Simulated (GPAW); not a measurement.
Planning a run of GPAW 26.7.0 on CsI (honeycomb monolayer). The input:

```python
import json
import numpy as np
from gpaw.mpi import world
from gpaw import GPAW

calc = GPAW('gs.gpw').fixed_density(kpts={'size': (6, 6, 1), 'gamma': True},
    nbands=87,
    convergence={'bands': 75},
    txt='nscf.txt')
calc.write('full.gpw', mode='all')
res = {}
kpts = calc.get_ibz_k_points()
res['kpts'] = kpts
res['eigenvalues'] = [calc.get_eigenvalues(kpt=k) for k in range(len(kpts))]
res['n_electrons'] = calc.get_number_of_electrons()

if world.rank == 0:
    with open('result.json', 'w') as f:
        json.dump(res, f, default=lambda x: x.tolist())
```

```sh
mpirun -n 4 gpaw python run.py
```

The stored states that it reads are on a 6×6×1 mesh. The cell holds 2 atoms: 1 Cs and 1 I. Cell: a = 6.186 Å, b = 6.186 Å, c = 11.400 Å, α = 90.0°, β = 90.0°, γ = 120.0°. Vacuum lies along c.

Q: Estimate wall time and host memory on 4 MPI ranks of Arm Neoverse V1, shared host.

It took 30 s; on shared hardware allow 15 s to 59 s. Peak host memory was 1.1 GiB.

[Paths, hosts, dates, memory and timing lines, banners, echoed tables and standing remarks are left out of the program output.]

[Logs are printed without paths, hosts, clocks, repeated set-up lines and the standing remarks that a program may print on its own settings, such as how far it seeks lower states.]

[Runs of the session that timed out or met a known fault of the program may be left out.]

[Hosts, paths, dates, database ids (printed as entryN), source tags and the programs' standing remarks are cut or masked in the printed files.]
